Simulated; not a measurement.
Entries from a set of simulations; values are calculated unless marked as measured.

### Gaps and forces of random alloy of the diamond Si-Ge line, x = 0.25 (64 atoms) up the ladder of functionals

The cell holds 64 atoms: 48 Si and 16 Ge. Cell: a = 11.084 Å, b = 11.084 Å, c = 11.084 Å, α = 90.0°, β = 90.0°, γ = 90.0°. It derives from Si (diamond Si-Ge) and Ge, repeated 2×2×2. diamond Si-Ge: 64 atoms, 16 of 64 Si sites given to Ge at random, cell and internal coordinates interpolated linearly between the end members (Vegard's rule); not relaxed, displaced by a Gaussian of 0.02 A. Lattice constants are starting values near those of PBE.

```yaml
method: Kohn-Sham DFT, PBE, PAW (set soft_2), plane waves (and 7 further levels or steps)
program: unnamed code
settings_of_one_run: cutoff 420 eV, 1×1×1 k-mesh, fixed occupations, threads 8, repeats 1×1×1, PAW set soft 2
cost: 9 runs, 12 min in all on 8 threads of AMD EPYC 7B13 (Zen 3), shared host (the runs of this entry)
notes: One k-point samples the zone, so gaps and level spacings can miss the band edges. The geometry was built by rule, was displaced at random and isn’t relaxed at this level: its force components are 0.36 eV/Å r.m.s. The host structure and its lattice constant were typed by rule, without a check against the phase diagram.
free_energy_per_atom: -1550.4675 eV/atom
density: 3.061 g/cm³
pressure: 0.3152 GPa
r_m_s_force_component: 0.3637 eV/Å
spacing_of_highest_filled_and_lowest_empty_level: 0.6161 eV
wall_time_of_the_8_dft_runs: 12 min
```

In order of size, the gap is 0.494 eV (LDA), 0.503 eV (PBEsol), 0.616 eV (PBE), 0.817 eV (r2SCAN), 1.23 eV (HSE06), 1.84 eV (B3LYP) and 1.91 eV (PBE0). Among the changes of functional, dispersion, potentials or spin set against this reference that can be judged, functional LDA moves the forces most, by 48 meV/Å r.m.s. (13 %). Left aside here: functional HSE06, support functions (24 meV/Å).

[Logs are printed without paths, hosts, clocks, repeated set-up lines and the standing remarks that a program may print on its own settings, such as how far it seeks lower states.]

[Hosts, paths, dates, database ids (printed as entryN), source tags and the programs' standing remarks are cut or masked in the printed files.]
